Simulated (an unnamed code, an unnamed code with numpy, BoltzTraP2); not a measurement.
**LiCuBr2 (invented, CuAu-ordered zincblende type): deformation potentials from strained cells**

Wanted: volume and shear deformation potentials of LiCuBr2 (invented, CuAu-ordered zincblende type), with elastic constants from the same runs. The cell was relaxed beforehand at this level; its volume lies 10.4 % under that of the starting entry.

Calculated with the unnamed code; DFT PBEsol, scalar-relativistic, plane waves, PAW.

This is a report of a sequence of runs, with most program output left out.

## (1) Starting point

The structure is tetragonal, space group P-4m2 (No. 115). The conventional cell has a = 4.032 Å, b = 4.032 Å, c = 5.653 Å, α = 90.00°, β = 90.00°, γ = 90.00°. Li has 4 Br at 2.50 Å nearest. Nearest to Cu lie 4 Br at 2.43 Å. Nearest to Br lie 2 Cu at 2.43 Å and 2 Li at 2.50 Å. Farther neighbours and most contacts between anions are not listed.

## (2) Tighter thresholds

The runs that follow take small differences, which need a base closer to rest than an ordinary relaxation gives.

File input.yaml:

```yaml
crystal:
  lattice:
    - [4.0320866553, 0.0, 0.0]
    - [0.0, 4.0320866553, 0.0]
    - [0.0, 0.0, 5.6528217924]
  atoms:
    - { symbol: Li, position: [0.0, 0.0, 0.0] }
    - { symbol: Cu, position: [0.5, 0.5, 0.5] }
    - { symbol: Br, position: [0.0, 0.5, 0.2610941392] }
    - { symbol: Br, position: [0.5, 0.0, 0.7389058608] }
kpoints:
  mp_grid: { grid: [8, 8, 6] }
hamiltonian:
  xc: pbesol
scf:
  occupations: { method: fixed }
output:
  forces: true
  stress: true
  eigenvalues: true
relax:
  adjacent_minimum: "off"
  f_tol: 0.001
  max_steps: 60
  cell: { stress_tol: 0.01 }
```

Command:

```bash
$ dft run input.yaml --threads 2 --pin off --max-ram 5120MiB --backend cpu --events-out ev --progress --plain --runs-dir out
```

Run time: 46 s. Hardware: 2 threads of Arm Neoverse N1, shared host; peak memory 0.4 GiB.

Step by step:

```csv
step,energy less that of the first step (eV),largest force component (eV/Å),pressure (GPa),volume (Å³)
1,0.0000,0.0008,0.00,91.90
2,0.0000,0.0003,0.00,91.90
3,0.0000,0.0004,0.00,91.89
4*,0.0000,0.0004,0.00,91.89
```

Relaxation steps marked * repeat the geometry before them on a plane-wave basis chosen anew for their cell, so energy and pressure can jump there.

Forces are held to the 8 operations that the run works with; a distortion that breaks them can't arise in this run.

```csv
"conventional cell, symmetrised",before,after,change
a (Å),4.032,4.035,+0.1 %
b (Å),4.032,4.035,+0.1 %
c (Å),5.653,5.645,-0.1 %
volume (Å³/atom),22.98,22.97,-0.0 %
```

Final coordinates:

```xyz
4
Lattice="4.0346 0.0000 0.0000 0.0000 4.0346 0.0000 0.0000 0.0000 5.6450" Properties=species:S:1:pos:R:3 pbc="T T T"
Li    0.0000    0.0000    0.0000
Cu    2.0173    2.0173    2.8225
Br    0.0000    2.0173    1.4739
Br    2.0173    0.0000    4.1711
```

Numbers from this step:

| Quantity | Value |
| --- | --- |
| free energy | -12268.1957 eV |
| pressure | 0.002295 GPa |
| energy per atom | -3067.0489 eV |
| volume per atom | 22.97 Å³ |
| VBM k | 0, 0, 0 |
| CBM k | 0, 0, 0 |
| gap on the ground-state mesh | 1.656 eV |
| direct gap on the ground-state mesh | 1.656 eV |

## (3) Effective masses

The curvature is taken from levels at small steps around each extremum, in 13 directions and at two step lengths.

File input.yaml:

```yaml
crystal:
  lattice:
    - [4.0345694309, 0.0, 0.0]
    - [0.0, 4.0345694309, 0.0]
    - [0.0, 0.0, 5.6450320083]
  atoms:
    - { symbol: Li, position: [0.0, 0.0, 0.0] }
    - { symbol: Cu, position: [0.5, 0.5, 0.5] }
    - { symbol: Br, position: [0.0, 0.5, 0.2611053119] }
    - { symbol: Br, position: [0.5, 0.0, 0.7388946881] }
kpoints:
  mp_grid: { grid: [8, 8, 6] }
hamiltonian:
  xc: pbesol
scf:
  occupations: { method: gaussian, width: 0.01 }
  n_extra_bands: 10
output:
  eigenvalues: true
  eigenstates:
    kpoints:
      - [0.0, 0.0, 0.0]
      - [0.005136973, 0.0, 0.0]
      - [0.0, 0.005136973, 0.0]
      - [0.0, 0.0, 0.007187478]
      - [0.003632389, 0.003632389, 0.0]
      - [0.003632389, -0.003632389, 0.0]
      - [0.003632389, 0.0, 0.005082314]
      - [0.003632389, 0.0, -0.005082314]
      [... 98 more points cut here ...]
checkpoint:
  read: start.run
  write: ck
  compress: false
  write_wavefunctions: false
  write_every: 100000
```

Elapsed: 29 s, on 2 threads; peak memory 0.4 GiB.

This step gave:

- free energy: -12268.1958 eV
- energy per atom: -3067.0490 eV
- gap: 1.656 eV
- least direct gap at the extrema: 1.656 eV

Principal masses from central differences at 0.008 and 0.03 1/Å; none where several bands meet, where no mass tensor could be fitted or where the gap at the point is too small for a parabola. Band extrema:

```csv
band,point,k1,k2,k3,valleys in the zone,degeneracy,E - E_VBM (eV),direct gap there (eV),m1 (m_e),m2 (m_e),m3 (m_e),DOS mass of one valley (m_e),conductivity mass (m_e),non-parabolicity (1/eV)
conduction,Γ,0,0,0,1,1,1.656,1.656,0.27,0.27,0.285,0.275,0.275,-
valence,Γ,0,0,0,1,2,0,1.656,-,-,-,-,-,-
```

The refined gap is 1.656 eV, within a few meV of the value on the ground-state mesh.

## (4) Strained cell: uniform, +0.5 %

Uniform scaling of the cell gives the volume potentials and the stiffness against it.

The cell differs from the one that the last finished run ended in (a 4.035 → 4.055 Å, b 4.035 → 4.055 Å, c 5.645 → 5.673 Å).

File input.yaml:

```yaml
crystal:
  lattice:
    - [4.0547422781, 0.0, 0.0]
    - [0.0, 4.0547422781, 0.0]
    - [0.0, 0.0, 5.6732571684]
  atoms:
    - { symbol: Li, position: [0.0, 0.0, 0.0] }
    - { symbol: Cu, position: [0.5, 0.5, 0.5] }
    - { symbol: Br, position: [0.0, 0.5, 0.2611053119] }
    - { symbol: Br, position: [0.5, 0.0, 0.7388946881] }
kpoints:
  mp_grid: { grid: [6, 6, 4] }
hamiltonian:
  xc: pbesol
scf:
  occupations: { method: gaussian, width: 0.01 }
  n_extra_bands: 8
output:
  forces: true
  stress: true
  eigenvalues: true
  eigenstates: { kpoints: [[0.0, 0.0, 0.0], [0.0, 0.0, 0.0]] }
  write_potential: true
  volumetric_format: npy
relax:
  adjacent_minimum: "off"
  f_tol: 0.002
  max_steps: 30
```

Run time: 20 s. Hardware: 2 threads; peak memory 0.37 GiB; 40 s of CPU time.

Step by step:

```csv
step,energy less that of the first step (eV),largest force component (eV/Å)
1,0.0000,0.0399
2,-0.0003,0.0098
3,-0.0003,0.0000
```

The run keeps the 8 symmetry operations that it works with, so distortions that break them were not tested.

The relaxed structure:

```xyz
4
Lattice="4.0547 0.0000 0.0000 0.0000 4.0547 0.0000 0.0000 0.0000 5.6733" Properties=species:S:1:pos:R:3 pbc="T T T"
Li    0.0000    0.0000    0.0000
Cu    2.0274    2.0274    2.8366
Br    0.0000    2.0274    1.4883
Br    2.0274    0.0000    4.1849
```

From the run's Fermi level; bands 1 to 18 are filled. Levels at the listed points:

```csv
k1,k2,k3,band 16 (eV),band 17 (eV),band 18 (eV),band 19 (eV),band 20 (eV),band 21 (eV)
0,0,0,-0.9181,-0.8108,-0.8108,0.8107,2.455,4.281
0,0,0,-0.9181,-0.8108,-0.8108,0.8107,2.455,4.281
```

The pressure is -0.46 GPa.

First to last step the energy falls by 0.000 eV; the largest move, 0.007 Å, is that of Br4 and 1 other atom alike.

## (5) Strained cell: uniform, -0.5 %

The same strain reversed: the difference of the two runs gives the linear term.

The cell differs from the one that the last finished run ended in (a 4.055 → 4.014 Å, b 4.055 → 4.014 Å, c 5.673 → 5.617 Å).

Edit input.yaml of step 4 so:

```diff
@@ -2,5 +2,5 @@
   lattice:
-    - [4.0547422781, 0.0, 0.0]
-    - [0.0, 4.0547422781, 0.0]
-    - [0.0, 0.0, 5.6732571684]
+    - [4.0143965837, 0.0, 0.0]
+    - [0.0, 4.0143965837, 0.0]
+    - [0.0, 0.0, 5.6168068483]
   atoms:
```

It took 23 s on 2 threads; peak memory 0.36 GiB; 46 s of CPU time.

The steps of the relaxation:

```csv
step,energy less that of the first step (eV),largest force component (eV/Å)
1,0.0000,0.0448
2,-0.0003,0.0116
3,-0.0003,0.0000
4,-0.0003,0.0000
```

The run keeps the 8 symmetry operations that it works with, so distortions that break them were not tested.

The relaxed structure:

```cif
data_structure
_symmetry_space_group_name_H-M 'P 1'
_symmetry_Int_Tables_number 1
_cell_length_a 4.0144
_cell_length_b 4.0144
_cell_length_c 5.6168
_cell_angle_alpha 90.000
_cell_angle_beta 90.000
_cell_angle_gamma 90.000
_cell_volume 90.52
loop_
_atom_site_label
_atom_site_type_symbol
_atom_site_fract_x
_atom_site_fract_y
_atom_site_fract_z
_atom_site_occupancy
Li1 Li 0.00000 0.00000 0.00000 1
Cu2 Cu 0.50000 0.50000 0.50000 1
Br3 Br 0.00000 0.50000 0.25982 1
Br4 Br 0.50000 0.00000 0.74018 1
```

From the run's Fermi level; bands 1 to 18 are filled. Levels at the listed points:

```csv
k1,k2,k3,band 16 (eV),band 17 (eV),band 18 (eV),band 19 (eV),band 20 (eV),band 21 (eV)
0,0,0,-0.976,-0.8451,-0.8451,0.845,2.405,4.295
0,0,0,-0.976,-0.8451,-0.8451,0.845,2.405,4.295
```

The pressure is 0.50 GPa.

First to last step the energy falls by 0.000 eV; the largest move, 0.007 Å, is that of Br3 and 1 other atom alike.

## (6) Strained cell: along x, +0.5 %

A stretch along x gives the potentials and stresses for that axis.

The cell differs from the one that the last finished run ended in (a 4.014 → 4.055 Å, b 4.014 → 4.035 Å, c 5.617 → 5.645 Å).

Edit input.yaml of step 5 so:

```diff
@@ -2,5 +2,5 @@
   lattice:
-    - [4.0143965837, 0.0, 0.0]
-    - [0.0, 4.0143965837, 0.0]
-    - [0.0, 0.0, 5.6168068483]
+    - [4.0547422781, 0.0, 0.0]
+    - [0.0, 4.0345694309, 0.0]
+    - [0.0, 0.0, 5.6450320083]
   atoms:
```

It took 48 s on 2 threads; peak memory 0.4 GiB; 94 s of CPU time.

Relaxation path:

```csv
step,energy less that of the first step (eV),largest force component (eV/Å)
1,0.0000,0.0276
2,-0.0001,0.0156
3,-0.0001,0.0062
4,-0.0001,0.0020
5,-0.0001,0.0000
```

Forces are held to the 4 operations that the run works with; a distortion that breaks them can't arise in this run.

The relaxed structure:

```xyz
4
Lattice="4.0547 0.0000 0.0000 0.0000 4.0346 0.0000 0.0000 0.0000 5.6450" Properties=species:S:1:pos:R:3 pbc="T T T"
Li    0.0000    0.0000   -0.0027
Cu    2.0274    2.0173    2.8185
Br    0.0000    2.0173    1.4794
Br    2.0274    0.0000    4.1723
```

From the run's Fermi level; bands 1 to 18 are filled. Levels at the listed points:

```csv
k1,k2,k3,band 16 (eV),band 17 (eV),band 18 (eV),band 19 (eV),band 20 (eV),band 21 (eV)
0,0,0,-0.935,-0.8261,-0.8208,0.8208,2.434,4.276
0,0,0,-0.935,-0.8261,-0.8208,0.8208,2.434,4.276
```

## (7) Strained cell: along x, -0.5 %

The cell differs from the one that the last finished run ended in (a 4.055 → 4.014 Å).

Edit input.yaml of step 6 so:

```diff
@@ -2,3 +2,3 @@
   lattice:
-    - [4.0547422781, 0.0, 0.0]
+    - [4.0143965837, 0.0, 0.0]
     - [0.0, 4.0345694309, 0.0]
```

Wall time 49 s (2 threads); peak memory 0.4 GiB; 97 s of CPU time.

The steps of the relaxation:

```csv
step,energy less that of the first step (eV),largest force component (eV/Å)
1,0.0000,0.0314
2,-0.0001,0.0169
3,-0.0001,0.0071
4,-0.0002,0.0020
5,-0.0002,0.0001
```

Forces are held to the 4 operations that the run works with; a distortion that breaks them can't arise in this run.

The relaxed structure:

```
Li Cu Br
1.0
     4.01440    0.00000    0.00000
     0.00000    4.03457    0.00000
     0.00000    0.00000    5.64503
Li Cu Br
1 1 2
Direct
  0.00000 0.00000 0.00049
  0.50000 0.50000 0.50073
  0.00000 0.50000 0.26007
  0.50000 0.00000 0.73872
```

From the run's Fermi level; bands 1 to 18 are filled. Levels at the listed points:

```csv
k1,k2,k3,band 16 (eV),band 17 (eV),band 18 (eV),band 19 (eV),band 20 (eV),band 21 (eV)
0,0,0,-0.9603,-0.8368,-0.8318,0.8318,2.423,4.299
0,0,0,-0.9603,-0.8368,-0.8318,0.8318,2.423,4.299
```

## (8) Strained cell: along z, +0.5 %

A stretch along z gives the potentials and stresses for that axis.

The cell differs from the one that the last finished run ended in (a 4.014 → 4.035 Å, c 5.645 → 5.673 Å).

Edit input.yaml of step 7 so:

```diff
@@ -2,5 +2,5 @@
   lattice:
-    - [4.0143965837, 0.0, 0.0]
+    - [4.0345694309, 0.0, 0.0]
     - [0.0, 4.0345694309, 0.0]
-    - [0.0, 0.0, 5.6450320083]
+    - [0.0, 0.0, 5.6732571684]
   atoms:
```

Run time: 21 s. Hardware: 2 threads; peak memory 0.37 GiB; 41 s of CPU time.

From the run's Fermi level; bands 1 to 18 are filled. Levels at the listed points:

```csv
k1,k2,k3,band 16 (eV),band 17 (eV),band 18 (eV),band 19 (eV),band 20 (eV),band 21 (eV)
0,0,0,-0.9429,-0.8214,-0.8214,0.8214,2.444,4.304
0,0,0,-0.9429,-0.8214,-0.8214,0.8214,2.444,4.304
```

## (9) Strained cell: along z, -0.5 %

The opposite sign, so that central differences cancel the even orders.

The cell differs from the one that the last finished run ended in (c 5.673 → 5.617 Å).

Edit input.yaml of step 8 so:

```diff
@@ -4,3 +4,3 @@
     - [0.0, 4.0345694309, 0.0]
-    - [0.0, 0.0, 5.6732571684]
+    - [0.0, 0.0, 5.6168068483]
   atoms:
```

The job ended after 21 s (2 threads; peak memory 0.36 GiB).

From the run's Fermi level; bands 1 to 18 are filled. Levels at the listed points:

```csv
k1,k2,k3,band 16 (eV),band 17 (eV),band 18 (eV),band 19 (eV),band 20 (eV),band 21 (eV)
0,0,0,-0.95,-0.834,-0.834,0.834,2.416,4.272
0,0,0,-0.95,-0.834,-0.834,0.834,2.416,4.272
```

## (10) Deformation potentials

Levels of different cells share no zero. Differences between bands need none; single edges are taken against the potential at the nuclei and a deep semicore band.

This step: DFT PBEsol, scalar-relativistic, plane waves, PAW (unnamed code with numpy post-processing).

This step gave:

| Quantity | Value |
| --- | --- |
| modulus for uniform scaling (Voigt) | 32 GPa |
| conduction volume potential | -4.184 eV, from the deepest semicore band |
| valence volume potential | -1.898 eV, from the deepest semicore band |
| longitudinal constants | 50.3, 50.3, 36.9 GPa, along x, y and z of the run's Cartesian frame, ions relaxed |
| effective acoustic potentials | 4.14, 1.86 eV, electrons and holes, as the scattering model takes them: the volume part, with a shear part where a uniaxial potential or b and d were obtained; below cubic symmetry the r.m.s. over the strain directions that were run, each counted once |
| bulk modulus | 31.8 GPa |
| volume deformation potential of the gap | -2.286 eV, dE_gap/dlnV |
| pressure coefficient of the gap | 73 meV/GPa |

Central differences at +-0.005; hydro per unit volume strain; mean over a degenerate set; potential at the nuclei: smooth potential under a Gaussian of 0.2 Å, mean over atoms; neither reference gives absolute potentials. Deformation, by row:

```csv
strain,band,point,kx (Å⁻¹),ky (Å⁻¹),kz (Å⁻¹),"dE/d(strain), from the electrostatic potential at the nuclei (eV)",the same from the deepest semicore band (eV),lowest branch less the mean (eV),highest branch less the mean (eV)
hydro,conduction,Γ,0,0,0,-2.861,-4.184,-,-
hydro,valence,Γ,0,0,0,-0.576,-1.898,0,0
xx,conduction,Γ,0,0,0,-3.123,-4.298,-,-
xx,valence,Γ,0,0,0,-0.945,-2.12,-0.516,0.516
zz,conduction,Γ,0,0,0,-2.353,-3.971,-,-
zz,valence,Γ,0,0,0,0.161,-1.457,0,0
```

One per cent more volume, by uniform scaling, moves the gap of 1.66 eV by -23 meV.

## (11) What came out

| Property | Result |
| --- | --- |
| modulus for uniform scaling (Voigt) | 32 GPa |
| conduction volume potential | -4.184 eV, from the deepest semicore band |
| valence volume potential | -1.898 eV, from the deepest semicore band |
| longitudinal constants | 50.3, 50.3, 36.9 GPa, along x, y and z of the run's Cartesian frame, ions relaxed |
| effective acoustic potentials | 4.14, 1.86 eV, electrons and holes, as the scattering model takes them: the volume part, with a shear part where a uniaxial potential or b and d were obtained; below cubic symmetry the r.m.s. over the strain directions that were run, each counted once |
| bulk modulus | 31.8 GPa |
| volume deformation potential of the gap | -2.286 eV, dE_gap/dlnV |
| pressure coefficient of the gap | 73 meV/GPa |

What this shows: The gap changes by -2.29 eV per unit of uniform volume strain, and by 73 meV per GPa of hydrostatic pressure. Uniform shrinking of the cell opens the gap. Differences between bands need no reference. Shifts of a single edge depend on the reference, and neither one used here is absolute. Spin–orbit coupling is left out, which can shift and split bands of the heavier elements. The structure was built on a prototype and is not known to exist; its stability against other structures was not tested.

[Launcher and loader lines and one remark on files are left out of these logs.]

[Logs are printed without paths, hosts, clocks, repeated set-up lines and the standing remarks that a program may print on its own settings, such as how far it seeks lower states.]

[Hosts, paths, dates, database ids (printed as entryN), source tags and the programs' standing remarks are cut or masked in the printed files.]
